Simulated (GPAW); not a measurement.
# Work function of 1T-ZnBr2 monolayer at several levels

How far do functional and basis move the work function of 1T-ZnBr2 monolayer? Where a layer proves gapped, the work function hangs on where the smearing puts the Fermi level, and the band edges take its place.

Main program and level: GPAW 26.7.0; GPAW, PAW setups; layer in a repeated cell with vacuum, relaxation of atoms and in-plane cell, in the first sound run; inputs show where later runs differ.

This is a report of a sequence of runs, with most program output left out.

## Step 1: Set-up

The cell holds 3 atoms: 2 Br and 1 Zn. Its edges and angles: a = 3.315 Å, b = 3.315 Å, c = 16.827 Å, α = 90.0°, β = 90.0°, γ = 120.0°. Vacuum lies along c.

As a file:

```cif
data_structure
_symmetry_space_group_name_H-M 'P 1'
_symmetry_Int_Tables_number 1
_cell_length_a 3.3146
_cell_length_b 3.3146
_cell_length_c 16.8266
_cell_angle_alpha 90.000
_cell_angle_beta 90.000
_cell_angle_gamma 120.000
_cell_volume 160.10
loop_
_atom_site_label
_atom_site_type_symbol
_atom_site_fract_x
_atom_site_fract_y
_atom_site_fract_z
_atom_site_occupancy
Br1 Br 0.66667 0.33333 0.41601 1
Zn2 Zn 0.00000 0.00000 0.50000 1
Br3 Br 0.33333 0.66667 0.58399 1
```

## Step 2: Relaxing the atoms

The atoms are relaxed first, since the surface dipole, and with it the work function, follows the positions of the outer layers.

Contents of run.py:

```python
import json
import numpy as np
from ase import Atoms
from ase.filters import FrechetCellFilter
from ase.optimize import BFGS
from gpaw import GPAW, PW

slab = Atoms(
    ['Br', 'Zn', 'Br'],
    positions=[
        [1.65730, 0.95684, 7.00000],
        [0.00000, 0.00000, 8.41332],
        [-0.00000, 1.91368, 9.82663]],
    cell=[[3.31459, 0.0, 0.0], [-1.6573, 2.87052, 0.0], [0.0, 0.0, 16.8266]],
    pbc=[True, True, True])

slab.calc = GPAW(mode=PW(600), xc='PBE', kpts={'size': (12, 12, 1), 'gamma': True},
                 occupations={'name': 'fermi-dirac', 'width': 0.05}, nbands='160%',
                 convergence={'density': 1e-05}, maxiter=200,
                 symmetry={'tolerance': 1e-3}, txt='slab.txt')
result = {}
# The in-plane cell is free; stress needs a cell that repeats along all three vectors
path = []
opt = BFGS(FrechetCellFilter(slab, mask=[1, 1, 0, 0, 0, 1]), maxstep=0.2)
opt.attach(lambda: path.append((slab.get_potential_energy(), slab.positions.tolist(), slab.get_forces().tolist())))
result['relaxed'] = bool(opt.run(fmax=0.02, steps=45))
result['path'] = path
result['cell'] = slab.cell.tolist()
print('in-plane lattice', slab.cell.cellpar().round(4)[[0, 1, 5]])
energy = slab.get_potential_energy()
fermi = slab.calc.get_fermi_level()
v = slab.calc.get_electrostatic_potential().mean((0, 1)) - fermi
n = slab.calc.get_pseudo_density().mean((0, 1))
L = slab.cell[2, 2]
z = np.arange(len(v)) * L / len(v)
low, high = slab.positions[:, 2].min(), slab.positions[:, 2].max()
below, above = np.interp([low - 4.8, high + 4.8], z, v)
slopes = [np.interp(x, z, np.gradient(v, z)) for x in (low - 4.8, high + 4.8)]
eps = np.array([[slab.calc.get_eigenvalues(k, s) for k in range(len(slab.calc.get_ibz_k_points()))]
                for s in range(slab.calc.get_number_of_spins())]) - fermi
top, bottom = eps[eps < 0].max(), eps[eps > 0].min()
dipole = slab.get_dipole_moment()[2]
print(f'energy {energy:.4f} eV, Fermi level {fermi:.4f} eV, dipole {dipole:.5f} e A')
print(f'potential 4.8 A off the faces, from the Fermi level: lower {below:.4f} eV, upper {above:.4f} eV')
print(f'slope of the potential there: lower {slopes[0]:.5f}, upper {slopes[1]:.5f} eV/A')
print(f'nearest levels on the mesh: {top:.4f} and {bottom:.4f} eV')
print('magnetic moment', round(slab.get_magnetic_moment(), 3))
result.update(energy=energy, fermi=fermi, dipole=dipole, below=below, above=above, slopes=slopes, edges=[top, bottom],
              z=z.tolist(), v=v.tolist(), n=n.tolist(), positions=slab.positions.tolist(),
              forces=slab.get_forces(apply_constraint=False).tolist(), moments=slab.get_magnetic_moments().tolist())
json.dump(result, open('result.json', 'w'))
```

Run with:

```sh
OMP_NUM_THREADS=1 OPENBLAS_NUM_THREADS=1 python run.py
```

The job ended after 5.2 min (1 thread of Intel Xeon Platinum 8375C at 2.90GHz (Ice Lake), shared host; peak memory 0.45 GiB).

This step gave:

```yaml
dipole_along_the_normal: 2.44e-4 e·Å
levels_nearest_the_fermi_level_on_the_mesh: -1.822, 1.679 eV from the Fermi level
```

Table of electrostatic potential energy of an electron (without an applied field's), less the Fermi level, planar mean by z:

```csv
z (Å),"electrostatic potential energy of an electron (without an applied field's), less the Fermi level, planar mean (eV)"
0.0,5.27
0.5,5.27
1.0,5.27
1.5,5.27
2.0,5.27
2.5,5.27
3.0,5.27
3.5,5.27
4.0,5.26
4.5,5.25
5.0,5.17
5.5,4.78
6.0,2.89
6.5,-4.69
7.0,-12.1
7.5,-4.24
8.0,-4.11
8.5,-6.85
9.0,-2.93
9.5,-7.03
10.0,-11.6
10.5,-1.08
11.0,3.89
11.5,4.99
12.0,5.21
12.5,5.25
13.0,5.26
13.5,5.26
14.0,5.27
14.5,5.27
15.0,5.27
15.5,5.27
16.0,5.27
16.5,5.27
```

Table of pseudo valence density, planar mean by z:

z (Å), pseudo valence density, planar mean (e/Å³) and a bar from the least value:
```
     0.00       0.00 
     0.53       0.00 
     0.88       0.00 
     1.40       0.00 
     1.75       0.00 
     2.28       0.00 
     2.63       0.00 
     3.15       0.00 
     3.68       0.00 
     4.03       0.00 
     4.56       0.00 
     4.91       0.00 
     5.43       0.02 #
     5.78       0.07 ##
     6.31       0.25 ########
     6.84       0.31 #########
     7.19       0.35 ###########
     7.71       0.32 ##########
     8.06       0.62 ###################
     8.59       1.00 ##############################
     8.94       0.38 ###########
     9.46       0.36 ###########
     9.82       0.32 ##########
    10.34       0.31 #########
    10.87       0.11 ###
    11.22       0.04 #
    11.74       0.01 
    12.09       0.00 
    12.62       0.00 
    12.97       0.00 
    13.50       0.00 
    14.02       0.00 
    14.37       0.00 
    14.90       0.00 
    15.25       0.00 
    15.77       0.00 
    16.13       0.00 
    16.65       0.00
```

The relaxation lowered the energy of the cell by 1.57 eV (energies extrapolated to zero smearing; the optimiser's log prints free energies). The largest force left on a free atom is 0.0024 eV/Å.

## Step 3: The slab's potential

With the geometry fixed, the planar mean of the potential gives the vacuum level on each side.

This step: GPAW, PAW setups; slab in vacuum (GPAW 26.7.0).

The cell differs from the one that the last finished run ended in (c 16.827 → 16.965 Å).

Changes to run.py since step 2:

```diff
@@ -3,4 +3,2 @@
 from ase import Atoms
-from ase.filters import FrechetCellFilter
-from ase.optimize import BFGS
 from gpaw import GPAW, PW
@@ -10,21 +8,14 @@
     positions=[
-        [1.65730, 0.95684, 7.00000],
-        [0.00000, 0.00000, 8.41332],
-        [-0.00000, 1.91368, 9.82663]],
-    cell=[[3.31459, 0.0, 0.0], [-1.6573, 2.87052, 0.0], [0.0, 0.0, 16.8266]],
-    pbc=[True, True, True])
+        [1.89863, 1.09617, 7.00000],
+        [-0.00000, 0.00000, 8.48265],
+        [0.00000, 2.19234, 9.96528]],
+    cell=[[3.79724, 0.0, 0.0], [-1.89863, 3.28851, 0.0], [0.0, 0.0, 16.9653]],
+    pbc=[True, True, False])
 
-slab.calc = GPAW(mode=PW(600), xc='PBE', kpts={'size': (12, 12, 1), 'gamma': True},
+slab.calc = GPAW(mode=PW(400), xc='PBE', kpts={'size': (12, 12, 1), 'gamma': True},
                  occupations={'name': 'fermi-dirac', 'width': 0.05}, nbands='160%',
                  convergence={'density': 1e-05}, maxiter=200,
+                 poissonsolver={'dipolelayer': 'xy'},
                  symmetry={'tolerance': 1e-3}, txt='slab.txt')
 result = {}
-# The in-plane cell is free; stress needs a cell that repeats along all three vectors
-path = []
-opt = BFGS(FrechetCellFilter(slab, mask=[1, 1, 0, 0, 0, 1]), maxstep=0.2)
-opt.attach(lambda: path.append((slab.get_potential_energy(), slab.positions.tolist(), slab.get_forces().tolist())))
-result['relaxed'] = bool(opt.run(fmax=0.02, steps=45))
-result['path'] = path
-result['cell'] = slab.cell.tolist()
-print('in-plane lattice', slab.cell.cellpar().round(4)[[0, 1, 5]])
 energy = slab.get_potential_energy()
```

Run time: 19 s. Hardware: 1 thread; peak memory 0.2 GiB.

Numbers from this step:

```yaml
dipole_along_the_normal: -3.05e-4 e·Å
levels_nearest_the_fermi_level_on_the_mesh: -2.104, 1.391 eV from the Fermi level
upper_work_function: 4.984 eV
lower_work_function: 4.982 eV
upper_ionisation_energy: 7.089 eV
```

Electrostatic potential energy of an electron (without an applied field's), less the Fermi level, planar mean against z:

```csv
z (Å),"electrostatic potential energy of an electron (without an applied field's), less the Fermi level, planar mean (eV)"
0.0,4.98
0.5,4.98
1.0,4.98
1.5,4.98
2.0,4.98
2.5,4.98
3.0,4.98
3.5,4.98
4.0,4.98
4.5,4.97
5.0,4.90
5.5,4.60
6.0,3.07
6.5,-3.44
7.0,-12.6
7.5,-5.50
8.0,-3.83
8.5,-7.27
9.0,-3.57
9.5,-6.08
10.0,-12.4
10.5,-2.68
11.0,3.27
11.5,4.64
12.0,4.91
12.5,4.97
13.0,4.98
13.5,4.98
14.0,4.98
14.5,4.98
15.0,4.98
15.5,4.98
16.0,4.98
16.5,4.98
```

The pseudo valence density, planar mean by z:

z (Å), pseudo valence density, planar mean (e/Å³) and a bar from the least value:
```
     0.00       0.00 
     0.42       0.00 
     0.85       0.00 
     1.27       0.00 
     1.91       0.00 
     2.33       0.00 
     2.76       0.00 
     3.18       0.00 
     3.61       0.00 
     4.03       0.00 
     4.45       0.00 
     4.88       0.00 
     5.51       0.02 #
     5.94       0.09 ###
     6.36       0.24 ########
     6.79       0.32 ##########
     7.21       0.34 ###########
     7.63       0.34 ###########
     8.06       0.50 ################
     8.69       0.92 ##############################
     9.12       0.33 ###########
     9.54       0.36 ############
     9.97       0.31 ##########
    10.39       0.31 ##########
    10.82       0.15 #####
    11.24       0.04 #
    11.88       0.01 
    12.30       0.00 
    12.72       0.00 
    13.15       0.00 
    13.57       0.00 
    14.00       0.00 
    14.42       0.00 
    14.84       0.00 
    15.48       0.00 
    15.90       0.00 
    16.33       0.00 
    16.75       0.00
```

The layer is gapped, so the Fermi level lies somewhere inside the gap, set by smearing and numerics, and these work functions are no property of the material; the band edges below the vacuum level are. The potential is flat to 3.4e-5 eV/Å where it is read, so the vacuum is wide enough.

## Step 4: OptPBE vdW: xc = "optPBE-vdW"

The same geometry under optPBE-vdW, to see how far the functional moves the levels against the vacuum (the van der Waals functionals take revPBE setups).

Changes to run.py since step 3:

```diff
@@ -14,3 +14,3 @@
 
-slab.calc = GPAW(mode=PW(400), xc='PBE', kpts={'size': (12, 12, 1), 'gamma': True},
+slab.calc = GPAW(mode=PW(400), xc='optPBE-vdW', kpts={'size': (12, 12, 1), 'gamma': True},
                  occupations={'name': 'fermi-dirac', 'width': 0.05}, nbands='160%',
```

The job ended after 26 s (1 thread; peak memory 0.34 GiB).

This step gave:

```
levels nearest the Fermi level on the mesh : -2.209, 1.315 eV from the Fermi level
upper work function                        : 5.110 eV
lower work function                        : 5.108 eV
upper ionisation energy                    : 7.319 eV
```

Table of electrostatic potential energy of an electron (without an applied field's), less the Fermi level, planar mean by z:

```csv
z (Å),"electrostatic potential energy of an electron (without an applied field's), less the Fermi level, planar mean (eV)"
0.0,5.11
0.5,5.11
1.0,5.11
1.5,5.11
2.0,5.11
2.5,5.11
3.0,5.11
3.5,5.11
4.0,5.10
4.5,5.09
5.0,5.01
5.5,4.68
6.0,3.11
6.5,-3.44
7.0,-12.7
7.5,-5.59
8.0,-3.95
8.5,-7.39
9.0,-3.69
9.5,-6.17
10.0,-12.4
10.5,-2.67
11.0,3.32
11.5,4.72
12.0,5.03
12.5,5.09
13.0,5.11
13.5,5.11
14.0,5.11
14.5,5.11
15.0,5.11
15.5,5.11
16.0,5.11
16.5,5.11
```

Pseudo valence density, planar mean against z:

```csv
z (Å),"pseudo valence density, planar mean (e/Å³)"
3,1.1e-5
4,2.4e-4
5,0.00491
6,0.106
7,0.309
8,0.449
9,0.421
10,0.311
11,0.0943
12,0.00443
13,2.2e-4
14,9.0e-6
```

Force by atom:

```csv
atom,x (eV/Å),y (eV/Å),z (eV/Å),size
Br1,0.000,0.000,-0.258,0.258
Zn2,0.000,0.000,0.000,0.000
Br3,0.000,0.000,0.258,0.258
```

The highest filled level lies 2.21 eV under the Fermi level, so the ionisation energy from the upper face is 5.110 + 2.21 = 7.319 eV, against 7.089 eV in the base run.

## Step 5: Self-consistent run: xc = "LDA"

The same geometry under LDA, to see how far the functional moves the levels against the vacuum.

Changes to run.py since step 4:

```diff
@@ -14,3 +14,3 @@
 
-slab.calc = GPAW(mode=PW(400), xc='optPBE-vdW', kpts={'size': (12, 12, 1), 'gamma': True},
+slab.calc = GPAW(mode=PW(400), xc='LDA', kpts={'size': (12, 12, 1), 'gamma': True},
                  occupations={'name': 'fermi-dirac', 'width': 0.05}, nbands='160%',
```

Elapsed: 18 s, on 1 thread; peak memory 0.19 GiB.

This step gave:

```yaml
levels_nearest_the_fermi_level_on_the_mesh: -2.014, 1.285 eV from the Fermi level
upper_work_function: 5.283 eV
lower_work_function: 5.280 eV
upper_ionisation_energy: 7.296 eV
```

The highest filled level lies 2.01 eV under the Fermi level, so the ionisation energy from the upper face is 5.283 + 2.01 = 7.296 eV, against 7.089 eV in the base run.

## Step 6: Self-consistent run: xc = "vdW-DF2"

The same geometry under vdW-DF2, to see how far the functional moves the levels against the vacuum (the van der Waals functionals take revPBE setups).

Changes to run.py since step 5:

```diff
@@ -14,3 +14,3 @@
 
-slab.calc = GPAW(mode=PW(400), xc='LDA', kpts={'size': (12, 12, 1), 'gamma': True},
+slab.calc = GPAW(mode=PW(400), xc='vdW-DF2', kpts={'size': (12, 12, 1), 'gamma': True},
                  occupations={'name': 'fermi-dirac', 'width': 0.05}, nbands='160%',
```

Wall time 27 s (1 thread); peak memory 0.34 GiB.

This step gave:

```yaml
levels_nearest_the_fermi_level_on_the_mesh: -2.188, 1.109 eV from the Fermi level
upper_work_function: 5.241 eV
lower_work_function: 5.238 eV
upper_ionisation_energy: 7.429 eV
```

Electrostatic potential energy of an electron (without an applied field's), less the Fermi level, planar mean against z:

z (Å), electrostatic potential energy of an electron (without an applied field's), less the Fermi level, planar mean (eV) and a bar from the least value:
```
        0        5.2 ##############################
        1        5.2 ##############################
        2        5.2 ##############################
        3        5.2 ##############################
        4        5.2 ##############################
        5        5.1 ##############################
        6        3.2 ###########################
        7      -12.7 
        8       -4.0 ##############
        9       -3.8 ###############
       10      -12.4 
       11        3.4 ###########################
       12        5.2 ##############################
       13        5.2 ##############################
       14        5.2 ##############################
       15        5.2 ##############################
       16        5.2 ##############################
```

The highest filled level lies 2.19 eV under the Fermi level, so the ionisation energy from the upper face is 5.241 + 2.19 = 7.429 eV, against 7.089 eV in the base run.

## Step 7: Self-consistent run: xc = "RPBE"

The same geometry under RPBE, to see how far the functional moves the levels against the vacuum.

Changes to run.py since step 6:

```diff
@@ -14,3 +14,3 @@
 
-slab.calc = GPAW(mode=PW(400), xc='vdW-DF2', kpts={'size': (12, 12, 1), 'gamma': True},
+slab.calc = GPAW(mode=PW(400), xc='RPBE', kpts={'size': (12, 12, 1), 'gamma': True},
                  occupations={'name': 'fermi-dirac', 'width': 0.05}, nbands='160%',
```

It took 19 s on 1 thread; peak memory 0.2 GiB.

Numbers from this step:

```yaml
levels_nearest_the_fermi_level_on_the_mesh: -2.185, 1.429 eV from the Fermi level
upper_work_function: 4.839 eV
lower_work_function: 4.836 eV
upper_ionisation_energy: 7.024 eV
```

Electrostatic potential energy of an electron (without an applied field's), less the Fermi level, planar mean against z:

```csv
z (Å),"electrostatic potential energy of an electron (without an applied field's), less the Fermi level, planar mean (eV)"
0.0,4.84
0.5,4.84
1.0,4.84
1.5,4.84
2.0,4.84
2.5,4.84
3.0,4.84
3.5,4.84
4.0,4.83
4.5,4.82
5.0,4.75
5.5,4.44
6.0,2.92
6.5,-3.59
7.0,-12.8
7.5,-5.68
8.0,-4.03
8.5,-7.47
9.0,-3.76
9.5,-6.26
10.0,-12.5
10.5,-2.82
11.0,3.12
11.5,4.48
12.0,4.76
12.5,4.82
13.0,4.84
13.5,4.84
14.0,4.84
14.5,4.84
15.0,4.84
15.5,4.84
16.0,4.84
16.5,4.84
```

The highest filled level lies 2.19 eV under the Fermi level, so the ionisation energy from the upper face is 4.839 + 2.19 = 7.024 eV, against 7.089 eV in the base run.

## Step 8: Self-consistent run: xc = "revPBE"

The same geometry under revPBE, to see how far the functional moves the levels against the vacuum.

Changes to run.py since step 7:

```diff
@@ -14,3 +14,3 @@
 
-slab.calc = GPAW(mode=PW(400), xc='RPBE', kpts={'size': (12, 12, 1), 'gamma': True},
+slab.calc = GPAW(mode=PW(400), xc='revPBE', kpts={'size': (12, 12, 1), 'gamma': True},
                  occupations={'name': 'fermi-dirac', 'width': 0.05}, nbands='160%',
```

Wall time 19 s (1 thread); peak memory 0.2 GiB.

This step gave:

| Property | Result |
| --- | --- |
| levels nearest the Fermi level on the mesh | -2.155, 1.434 eV from the Fermi level |
| upper work function | 4.859 eV |
| lower work function | 4.857 eV |
| upper ionisation energy | 7.014 eV |

The highest filled level lies 2.16 eV under the Fermi level, so the ionisation energy from the upper face is 4.859 + 2.16 = 7.014 eV, against 7.089 eV in the base run.

[end of part 1 of 2]

[Logs are printed without paths, hosts, clocks, repeated set-up lines and the standing remarks that a program may print on its own settings, such as how far it seeks lower states.]

[Hosts, paths, dates, database ids (printed as entryN), source tags and the programs' standing remarks are cut or masked in the printed files.]
